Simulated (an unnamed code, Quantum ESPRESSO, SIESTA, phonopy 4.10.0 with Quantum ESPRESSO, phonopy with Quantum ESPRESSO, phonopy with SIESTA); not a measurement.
# Li3SCl (Pm-3m): what a setting does to phonons from forces

Wanted: convergence of finite-displacement phonons of Li3SCl (Pm-3m).

Method: DFT PBE, plane waves, GBRV ultrasoft pseudopotentials (first level), in Quantum ESPRESSO 7.5.

The structure was built from a prototype and need not be the compound's stable phase.

## 1. The starting structure

Symmetry: Pm-3m, No. 221, cubic system. Conventional cell: a = 5.304 Å, b = 5.304 Å, c = 5.304 Å, α = 90.00°, β = 90.00°, γ = 90.00°. Cl has 12 Li at 3.75 Å nearest. S has 6 Li at 2.65 Å nearest. Nearest to Li lie 2 S at 2.65 Å. Farther neighbours and most contacts between anions are not listed.

## 2. A first look

A cheap run with smearing and empty bands tells whether the crystal has a gap, which sets the smearing width and the k meshes later on.

This step: DFT PBE, scalar-relativistic, plane waves, PAW; PAW set soft_1 (unnamed code).

File input.yaml:

```yaml
crystal:
  lattice:
    - [5.304, 0.0, 0.0]
    - [0.0, 5.304, 0.0]
    - [0.0, 0.0, 5.304]
  atoms:
    - { symbol: Cl, position: [0.0, 0.0, 0.0] }
    - { symbol: S, position: [0.5, 0.5, 0.5] }
    - { symbol: Li, position: [0.5, 0.5, 0.0] }
    - { symbol: Li, position: [0.5, 0.0, 0.5] }
    - { symbol: Li, position: [0.0, 0.5, 0.5] }
kpoints:
  mp_grid: { grid: [4, 4, 4] }
hamiltonian:
  xc: pbe
  pseudopotentials: { kind: paw, paw: { folder: soft_1 } }
scf:
  occupations: { method: gaussian, width: 0.1 }
output:
  forces: true
  stress: true
  eigenvalues: true
```

Launch:

```console
> dft run input.yaml --threads 2 --pin off --max-ram 5120MiB --backend cpu --events-out ev --progress --plain --runs-dir out
```

Numbers of over 12 decimals in the logs are rounded to 6 here.

Output:

```text
Engine: dft, x86_64-unknown-linux-gnu
Pseudopotentials: kind: paw
Pseudopotential: Cl, paw, valence charge 7, recommended cutoff 420 eV (normal), soft_1/Cl.paw
Pseudopotential: S, paw, valence charge 6, recommended cutoff 420 eV (normal), soft_1/S.paw
Pseudopotential: Li, paw, valence charge 3, recommended cutoff 420 eV (normal), soft_1/Li.paw
Functional definition: PBE
  parameter kappa = 0.804
  parameter beta = 0.066725
  exchange = pbe_x(kappa = kappa, mu = beta*pi^2/3)
  correlation = pbe_c(beta = beta)
Crystal: 5 atoms, lattice volume = 149.214 Å³
Basis set: ecut = 420 eV, 2945 PW (Γ), exchange–correlation on 72×72×72 points (8 copies of the dense FFT grid, shifted against one another)
Bands: 16, of which v1, the nominal top of the filled ones, is band 11 counted from 1 (10 counted from 0)
Symmetry: 48 space group operations
Space group: Pm-3m (ITA 221), of the structure as read, at distance tolerance 5.3e-5 Å
[...]
Σ components = -2601.276289   (vs F -2601.276289, Δ=0.00e0)
--- Forces (eV/Å), atoms counted from 1 ---
  atom   1  Cl    -0.00000000     0.00000000    -0.00000000
  atom   2  S      0.00000000     0.00000000     0.00000000
  atom   3  Li     0.00000000     0.00000000    -0.00000000
  atom   4  Li     0.00000000    -0.00000000    -0.00000000
  atom   5  Li     0.00000000    -0.00000000    -0.00000000
  max |Σ_I F_I| component: 1.95e-29 eV/Å
--- Stress (GPa, compression-positive) ---
       -5.222632      -0.000000       0.000000
        0.000000      -5.222632       0.000000
        0.000000       0.000000      -5.222632
  P = ⅓ Tr σ = -5.2226 GPa (-52.226 kbar)
--- Band table (eV; the first three rows and the last of 10) ---
  k-point 0: bands = [... 7 lower, -2.1340, -1.4249, -1.4249, -1.4249, 1.6985, 4.4967, 4.4967, 6.6818]
  k-point 1: bands = [... 7 lower, -2.0237, -1.6720, -1.5153, -1.5153, 2.3425, 4.5434, 4.7152, 6.0433]
  k-point 2: bands = [... 7 lower, -1.7952, -1.7952, -1.7245, -1.7245, 3.5886, 3.7469, 5.1956, 5.5853]
  k-point 9: bands = [... 7 lower, -2.0391, -1.7270, -1.7270, -1.7270, 3.9670, 3.9670, 3.9670, 5.9528]
[key lines of the parts left out:]
SCF converged after 8 iterations
Free energy (F): -2601.276289 eV
Fermi energy:    0.205996 eV
```

Run time: 0.74 s. Hardware: 2 threads of AMD EPYC 7B13 (Zen 3), shared host; peak memory 0.4 GiB; 1.3 s of CPU time.

Worked out from the results:

```
pressure          : -5.223 GPa
gap on the k-mesh : 2.991 eV
volume per atom   : 29.84 Å³
```

A gap of 3.0 eV opens on this mesh, so the crystal is taken as an insulator; the start stands at -5.2 GPa.

## 3. Relaxing the cell, Quantum ESPRESSO PBE

A level has its own equilibrium cell, which is sought here; levels that aren't relaxed below take the first one's cell. Plane waves with GBRV ultrasoft potentials: the basis doesn't move with the atoms and converges with the cutoff.

This step: DFT PBE, plane waves, GBRV ultrasoft pseudopotentials (Quantum ESPRESSO 7.5).

File relax.py:

```python
import os
import numpy as np
from ase.io import read, write
from ase.calculators.espresso import Espresso, EspressoProfile
from ase.constraints import FixSymmetry
from ase.optimize import BFGS
from ase.filters import FrechetCellFilter

def calculator(label):
    return Espresso(profile=EspressoProfile(command='mpirun -n 2 pw.x -nk 2', pseudo_dir=os.path.abspath('pseudo')), directory=label,
                    pseudopotentials={'Cl': 'Cl.upf', 'S': 'S.upf', 'Li': 'Li.upf'}, kpts=(4, 4, 4),
                    input_data=dict(ecutwfc=61.0, ecutrho=366.0, occupations='smearing', smearing='gaussian', degauss=0.002, conv_thr=1e-10,
                                    mixing_beta=0.7, electron_maxstep=200, tprnfor=True, tstress=True))

atoms = read('POSCAR')
atoms.set_constraint(FixSymmetry(atoms, symprec=1e-3))
atoms.calc = calculator('relax')
opt = BFGS(FrechetCellFilter(atoms), trajectory='relax.traj')
if not opt.run(fmax=0.002, steps=80):
    raise RuntimeError('relaxation not converged')
print('cell', atoms.cell.cellpar().round(4), 'volume per atom', round(atoms.get_volume() / len(atoms), 4))
```

File POSCAR:

```
Cl S  Li
 1.0000000000000000
     5.3040000000000003    0.0000000000000000    0.0000000000000000
     0.0000000000000000    5.3040000000000003    0.0000000000000000
     0.0000000000000000    0.0000000000000000    5.3040000000000003
 Cl  S   Li 
   1   1   3
Direct
  0.0000000000000000  0.0000000000000000  0.0000000000000000
  0.5000000000000000  0.5000000000000000  0.5000000000000000
  0.5000000000000000  0.5000000000000000  0.0000000000000000
  0.5000000000000000  0.0000000000000000  0.5000000000000000
  0.0000000000000000  0.5000000000000000  0.5000000000000000
```

Launch:

```console
> python relax.py
```

Output:

```text
[clock times left out]
Step          Energy          fmax
BFGS:    0    -1377.178271        0.972415
BFGS:    1    -1377.218559        0.961463
BFGS:    2    -1377.742222        0.775331
BFGS:    3    -1378.136602        0.528648
BFGS:    4    -1378.361492        0.207912
BFGS:    5    -1378.394000        0.046882
BFGS:    6    -1378.395581        0.003025
BFGS:    7    -1378.395586        0.000036
cell [ 4.5916  4.5916  4.5916 90.     90.     90.    ] volume per atom 19.3611
```

Relaxation path:

```
step  energy less that of the first step (eV)  volume (Å³)
   1                                   0.0000       149.21
   2                                  -0.0403       147.98
   3                                  -0.5640       131.24
   4                                  -0.9583       116.40
   5                                  -1.1832       103.24
   6                                  -1.2157        95.51
   7                                  -1.2173        96.89
   8                                  -1.2173        96.81
```

```
     cell as run  before  after   change
           a (Å)   5.304  4.592  -13.4 %
           b (Å)   5.304  4.592  -13.4 %
           c (Å)   5.304  4.592  -13.4 %
volume (Å³/atom)   29.84  19.36  -35.1 %
```

Final coordinates:

```xyz
5
Lattice="4.5916 0.0000 0.0000 0.0000 4.5916 0.0000 0.0000 0.0000 4.5916" Properties=species:S:1:pos:R:3 pbc="T T T"
Cl    0.0000    0.0000    0.0000
S     2.2958    2.2958    2.2958
Li    2.2958    2.2958    0.0000
Li    2.2958    0.0000    2.2958
Li    0.0000    2.2958    2.2958
```

Worked out from the results:

| Quantity | Value |
| --- | --- |
| volume per atom | 19.36 Å³ |

The cutoff is raised for this step, since the stress converges more slowly than the forces and a low one would shrink the cell.

## 4. Displaced cells, Quantum ESPRESSO PBE (own cell)

At the zone centre all cells move alike, so single atoms of the unit cell are moved, by 0.02 Å along the few directions that symmetry leaves unlike. A plane-wave run of another program serves as the yardstick of the series.

File forces.py:

```python
import os
import numpy as np
from ase.io import read, write
from ase.calculators.espresso import Espresso, EspressoProfile
from glob import glob

def calculator(label):
    return Espresso(profile=EspressoProfile(command='mpirun -n 2 pw.x -nk 2', pseudo_dir=os.path.abspath('pseudo')), directory=label,
                    pseudopotentials={'Cl': 'Cl.upf', 'S': 'S.upf', 'Li': 'Li.upf'}, kpts=(4, 4, 4),
                    input_data=dict(ecutwfc=45.0, ecutrho=270.0, occupations='smearing', smearing='gaussian', degauss=0.002, conv_thr=1e-10,
                                    mixing_beta=0.7, electron_maxstep=200, tprnfor=True, tstress=False))

forces = []
for name in sorted(glob('POSCAR-*')):
    atoms = read(name, format='vasp')
    atoms.calc = calculator(name.replace('POSCAR', 'disp'))
    forces.append(atoms.get_forces())
    print(name, 'energy', round(atoms.get_potential_energy(), 6), 'eV  largest force', round(float(abs(forces[-1]).max()), 5), 'eV/A', flush=True)
np.save('forces.npy', np.array(forces))
```

File POSCAR:

```
Cl S  Li
 1.0000000000000000
     4.5916314000000016    0.0000000000000000    0.0000000000000000
     0.0000000000000000    4.5916314000000016    0.0000000000000000
     0.0000000000000000    0.0000000000000000    4.5916314000000016
 Cl  S   Li 
   1   1   3
Direct
  0.0000000000000000  0.0000000000000000  0.0000000000000000
  0.5000000000000000  0.5000000000000000  0.5000000000000000
  0.5000000000000000  0.5000000000000000  0.0000000000000000
  0.5000000000000000  0.0000000000000000  0.5000000000000000
  0.0000000000000000  0.5000000000000000  0.5000000000000000
```

File displace.py:

```python
import phonopy
from phonopy.interface.calculator import read_crystal_structure, write_supercells_with_displacements

cell, info = read_crystal_structure('POSCAR', interface_mode='vasp')
ph = phonopy.Phonopy(cell, supercell_matrix=[1, 1, 1], primitive_matrix='P')
ph.generate_displacements(distance=0.02)
write_supercells_with_displacements('vasp', ph.supercell, ph.supercells_with_displacements)
ph.save('phonopy_disp.yaml')
print(len(ph.supercells_with_displacements), 'displaced supercells of', len(ph.supercell), 'atoms')
```

Launch:

```console
> python displace.py
> python forces.py
```

Output:

```text
POSCAR-001 energy -1378.393645 eV  largest force 0.02427 eV/A
POSCAR-002 energy -1378.392194 eV  largest force 0.14615 eV/A
POSCAR-003 energy -1378.393 eV  largest force 0.09641 eV/A
```

The largest force components lie between 0.024 and 0.15 eV/Å. The forces are taken at 45 Ry, well under the cutoff of the relaxation, so they carry a larger basis error.

## 5. Force constants by phonopy, Quantum ESPRESSO PBE (own cell)

Forces over shifts give the constants, symmetry fills in the rest, and the drift of the forces is removed so that the acoustic modes vanish at Γ.

File phonons.py:

```python
import numpy as np
import phonopy

ph = phonopy.load('phonopy_disp.yaml', produce_fc=False, is_nac=False)
f = np.load('forces.npy')
ph.forces = f - f.mean(axis=1, keepdims=True)
ph.produce_force_constants()
ph.symmetrize_force_constants()
ph.run_qpoints([[0, 0, 0]])
print('THz', np.round(ph.qpoints.frequencies[0], 3))
ph.set_irreps([0, 0, 0], degeneracy_tolerance=0.05)
ph.show_irreps()
```

Launch:

```console
> python phonons.py
```

Output:

```text
THz [-4.418 -4.418 -4.418 -3.65  -3.65  -3.65  -0.    -0.     0.     5.176
  5.176  5.176 16.783 16.783 16.783]

-------------------------------
  Irreducible representations
-------------------------------
q-point: [0. 0. 0.]
Point group: m-3m
Point group at q-point: m-3m

Original rotation matrices:

     1         2         3         4         5         6
 --------  --------  --------  --------  --------  --------
  1  0  0  -1  0  0   0 -1  0   0  1  0  -1  0  0   1  0  0
  0  1  0   0 -1  0   1  0  0  -1  0  0   0 -1  0   0  1  0
  0  0  1   0  0 -1   0  0  1   0  0 -1   0  0  1   0  0 -1

     7         8         9        10        11        12
 --------  --------  --------  --------  --------  --------
  0  1  0   0 -1  0   1  0  0  -1  0  0   0 -1  0   0  1  0
 -1  0  0   1  0  0   0 -1  0   0  1  0  -1  0  0   1  0  0
  0  0  1   0  0 -1   0  0 -1   0  0  1   0  0 -1   0  0  1

    13        14        15        16        17        18
 --------  --------  --------  --------  --------  --------
 -1  0  0   1  0  0   0  1  0   0 -1  0   0  0  1   0  0 -1
  0  1  0   0 -1  0   1  0  0  -1  0  0   1  0  0  -1  0  0
  0  0 -1   0  0  1   0  0 -1   0  0  1   0  1  0   0 -1  0

    19        20        21        22        23        24
 --------  --------  --------  --------  --------  --------
  0  0  1   0  0 -1   0  0  1   0  0 -1   0  0  1   0  0 -1
  0 -1  0   0  1  0  -1  0  0   1  0  0   0  1  0   0 -1  0
  1  0  0  -1  0  0   0 -1  0   0  1  0  -1  0  0   1  0  0

    25        26        27        28        29        30
 --------  --------  --------  --------  --------  --------
  0  0 -1   0  0  1   0  0 -1   0  0  1   0  0 -1   0  0  1
  1  0  0  -1  0  0   0 -1  0   0  1  0  -1  0  0   1  0  0
  0 -1  0   0  1  0  -1  0  0   1  0  0   0  1  0   0 -1  0

    31        32        33        34        35        36
 --------  --------  --------  --------  --------  --------
  0  0 -1   0  0  1   0  1  0   0 -1  0   1  0  0  -1  0  0
[...]
37        38        39        40        41        42
 --------  --------  --------  --------  --------  --------
[...]
43        44        45        46        47        48
 --------  --------  --------  --------  --------  --------
[...]
Transformation matrix:

 1.000  0.000  0.000
 0.000  1.000  0.000
 0.000  0.000  1.000

Rotation matrices after transformation matrix:

     E         i        C4        S4       C4^2       sgh
 --------  --------  --------  --------  --------  --------
[...]
C4        S4       C4^2       sgh       C2        sgd
 --------  --------  --------  --------  --------  --------
[...]
C4^2       sgh       C2        sgd       C3        S6
 --------  --------  --------  --------  --------  --------
[...]
C2        sgd       C3        S6        C4        S4
 --------  --------  --------  --------  --------  --------
[...]
C3        S6        C2        sgd       C3        S6
 --------  --------  --------  --------  --------  --------
[...]
C4        S4        C3        S6        C4        S4
 --------  --------  --------  --------  --------  --------
[...]
0  1  0   0 -1  0   0  0  1   0  0 -1   0  0  1   0  0 -1
  1  0  0  -1  0  0   1  0  0  -1  0  0   0 -1  0   0  1  0

    C3        S6        C2        sgd       C3        S6
 --------  --------  --------  --------  --------  --------
  0 -1  0   0  1  0  -1  0  0   1  0  0   0 -1  0   0  1  0
  0  0  1   0  0 -1   0  0  1   0  0 -1   0  0 -1   0  0  1
 -1  0  0   1  0  0   0  1  0   0 -1  0   1  0  0  -1  0  0

    C2        sgd       C3        S6        C4        S4
 --------  --------  --------  --------  --------  --------
 -1  0  0   1  0  0   0  1  0   0 -1  0   1  0  0  -1  0  0
  0  0 -1   0  0  1   0  0 -1   0  0  1   0  0 -1   0  0  1
  0 -1  0   0  1  0  -1  0  0   1  0  0   0  1  0   0 -1  0

Character table:

  1 (  -4.418): T1u
    ( 3,   0.0) ( 3, 180.0) ( 1,   0.0) ( 1, 180.0) ( 1, 180.0) ( 1,   0.0)
    ( 1,   0.0) ( 1, 180.0) ( 1, 180.0) ( 1,   0.0) ( 1, 180.0) ( 1,   0.0)
    ( 1, 180.0) ( 1,   0.0) ( 1, 180.0) ( 1,   0.0) ( 0,   0.0) ( 0,   0.0)
    ( 1, 180.0) ( 1,   0.0) ( 0,   0.0) ( 0,   0.0) ( 1,   0.0) ( 1, 180.0)
    ( 0,   0.0) ( 0,   0.0) ( 1, 180.0) ( 1,   0.0) ( 0,   0.0) ( 0,   0.0)
    ( 1,   0.0) ( 1, 180.0) ( 0,   0.0) ( 0,   0.0) ( 1,   0.0) ( 1, 180.0)
    ( 0,   0.0) ( 0,   0.0) ( 1, 180.0) ( 1,   0.0) ( 0,   0.0) ( 0,   0.0)
    ( 1, 180.0) ( 1,   0.0) ( 0,   0.0) ( 0,   0.0) ( 1,   0.0) ( 1, 180.0)

  4 (  -3.650): T2u
    ( 3,   0.0) ( 3, 180.0) ( 1, 180.0) ( 1,   0.0) ( 1, 180.0) ( 1,   0.0)
    ( 1, 180.0) ( 1,   0.0) ( 1, 180.0) ( 1,   0.0) ( 1,   0.0) ( 1, 180.0)
    ( 1, 180.0) ( 1,   0.0) ( 1,   0.0) ( 1, 180.0) ( 0,   0.0) ( 0,   0.0)
    ( 1,   0.0) ( 1, 180.0) ( 0,   0.0) ( 0,   0.0) ( 1, 180.0) ( 1,   0.0)
    ( 0,   0.0) ( 0,   0.0) ( 1,   0.0) ( 1, 180.0) ( 0,   0.0) ( 0,   0.0)
    ( 1, 180.0) ( 1,   0.0) ( 0,   0.0) ( 0,   0.0) ( 1, 180.0) ( 1,   0.0)
    ( 0,   0.0) ( 0,   0.0) ( 1,   0.0) ( 1, 180.0) ( 0,   0.0) ( 0,   0.0)
    ( 1,   0.0) ( 1, 180.0) ( 0,   0.0) ( 0,   0.0) ( 1, 180.0) ( 1,   0.0)

  7 (  -0.000): T1u
[...]
10 (   5.176): T1u
[...]
13 (  16.783): T1u
    ( 3,   0.0) ( 3, 180.0) ( 1,   0.0) ( 1, 180.0) ( 1, 180.0) ( 1,   0.0)
    ( 1,   0.0) ( 1, 180.0) ( 1, 180.0) ( 1,   0.0) ( 1, 180.0) ( 1,   0.0)
    ( 1, 180.0) ( 1,   0.0) ( 1, 180.0) ( 1,   0.0) ( 0,   0.0) ( 0,   0.0)
    ( 1, 180.0) ( 1,   0.0) ( 0,   0.0) ( 0,   0.0) ( 1,   0.0) ( 1, 180.0)
    ( 0,   0.0) ( 0,   0.0) ( 1, 180.0) ( 1,   0.0) ( 0,   0.0) ( 0,   0.0)
    ( 1,   0.0) ( 1, 180.0) ( 0,   0.0) ( 0,   0.0) ( 1,   0.0) ( 1, 180.0)
    ( 0,   0.0) ( 0,   0.0) ( 1, 180.0) ( 1,   0.0) ( 0,   0.0) ( 0,   0.0)
    ( 1, 180.0) ( 1,   0.0) ( 0,   0.0) ( 0,   0.0) ( 1,   0.0) ( 1, 180.0)
```

Numbers from this step:

```yaml
highest_optical_zone_centre_mode_no_lo_to_term: 559.8 cm⁻¹
lowest_optical_zone_centre_mode: -147.4 cm⁻¹
```

No LO-TO term; unit eigenvectors of the mass-weighted matrix. Modes at Γ, with each element's share of the kinetic energy (negative means imaginary):

```
mode  frequency (cm⁻¹)  symmetry  Cl %  S %  Li %
   1            -147.4       T1u    34    0    66
   2            -147.4       T1u    34    0    66
   3            -147.4       T1u    34    0    66
   4            -121.7       T2u     0    0   100
   5            -121.7       T2u     0    0   100
   6            -121.7       T2u     0    0   100
   7               0.0       T1u    40   36    24
   8               0.0       T1u    40   36    24
   9               0.0       T1u    40   36    24
  10             172.7       T1u    26   48    26
  11             172.7       T1u    26   48    26
  12             172.7       T1u    26   48    26
  13             559.8       T1u     0   15    85
  14             559.8       T1u     0   15    85
  15             559.8       T1u     0   15    85
```

Displacements in mode 1 (-147.4 cm⁻¹), the largest set to 1:
```
Cl1  0.45  0.00  0.00
S2  -0.04  0.00  0.00
Li3 -1.00  0.00  0.00
Li4 -1.00  0.00  0.00
Li5 -0.12  0.00  0.00
```

Displacements in mode 14 (559.8 cm⁻¹), the largest set to 1:
```
Cl1  0.00  0.00  0.00
S2  -0.20  0.00  0.00
Li3 -0.04  0.00  0.00
Li4 -0.04  0.00  0.00
Li5  1.00  0.00  0.00
```

The lowest optical mode at Γ is imaginary, 147i cm⁻¹.

## 6. Forces on displaced atoms, energy shift 0.001 Ry

The energy shift sets how far the orbitals reach: a small one means longer, softer and dearer orbitals. Strictly confined atomic orbitals (DZP) keep the basis small; forces then carry an error of the basis and a ripple from the real-space grid.

This step: DFT PBE, numerical atomic orbitals (DZP), PseudoDojo norm-conserving pseudopotentials converted to PSML (SIESTA 5.4.2).

File forces.py:

```python
import os
import numpy as np
from ase.io import read, write
from ase.units import Rydberg
from ase.calculators.siesta import Siesta
from ase.calculators.siesta.parameters import Species
from glob import glob

def calculator(label):
    return Siesta(label='siesta', directory=label, command='mpirun -n 2 siesta < PREFIX.fdf > PREFIX.out', xc='PBE', basis_set='DZP',
                  energy_shift=0.001 * Rydberg, mesh_cutoff=800 * Rydberg, spin='non-polarized', pseudo_path=os.path.abspath('pseudo'), symlink_pseudos=True,
                  species=[Species(symbol=e, basis_set='DZP', pseudopotential=e + '.psml') for e in ['Cl', 'S', 'Li']],
                  fdf_arguments={'kgrid.MonkhorstPack': ['4 0 0 0.0', '0 4 0 0.0', '0 0 4 0.0'], 'SCF.DM.Tolerance': 1e-6, 'MaxSCFIterations': 200, 'SCF.MustConverge': True,
                                 'ElectronicTemperature': '0.01 eV', 'SCF.Mixer.Weight': 0.2, 'SCF.Mixer.History': 8, 'Diag.ParallelOverK': True, 'PAO.Polarization.NonPerturbative': True,
                                 'Grid.CellSampling': ['0.5 0.5 0.0', '0.5 0.0 0.5', '0.0 0.5 0.5']})

forces = []
for name in sorted(glob('POSCAR-*')):
    atoms = read(name, format='vasp')
    atoms.calc = calculator(name.replace('POSCAR', 'disp'))
    forces.append(atoms.get_forces())
    print(name, 'energy', round(atoms.get_potential_energy(), 6), 'eV  largest force', round(float(abs(forces[-1]).max()), 5), 'eV/A', flush=True)
np.save('forces.npy', np.array(forces))
```

POSCAR is that of step 4.

displace.py is that of step 4.

Launch:

```console
> python displace.py
> python forces.py
```

Output:

```text
POSCAR-001 energy -1341.109029 eV  largest force 0.02504 eV/A
POSCAR-002 energy -1341.107508 eV  largest force 0.15984 eV/A
```

The run was cut off at its time limit.

The time allotted to this level ran out, so this level gives no phonons.

(Part 1 of 3 ends here.)

[Host names and launcher messages were left out of these logs when they were recorded.]

[Logs are printed without paths, hosts, clocks, repeated set-up lines and the standing remarks that a program may print on its own settings, such as how far it seeks lower states.]

[Hosts, paths, dates, database ids (printed as entryN), source tags and the programs' standing remarks are cut or masked in the printed files.]
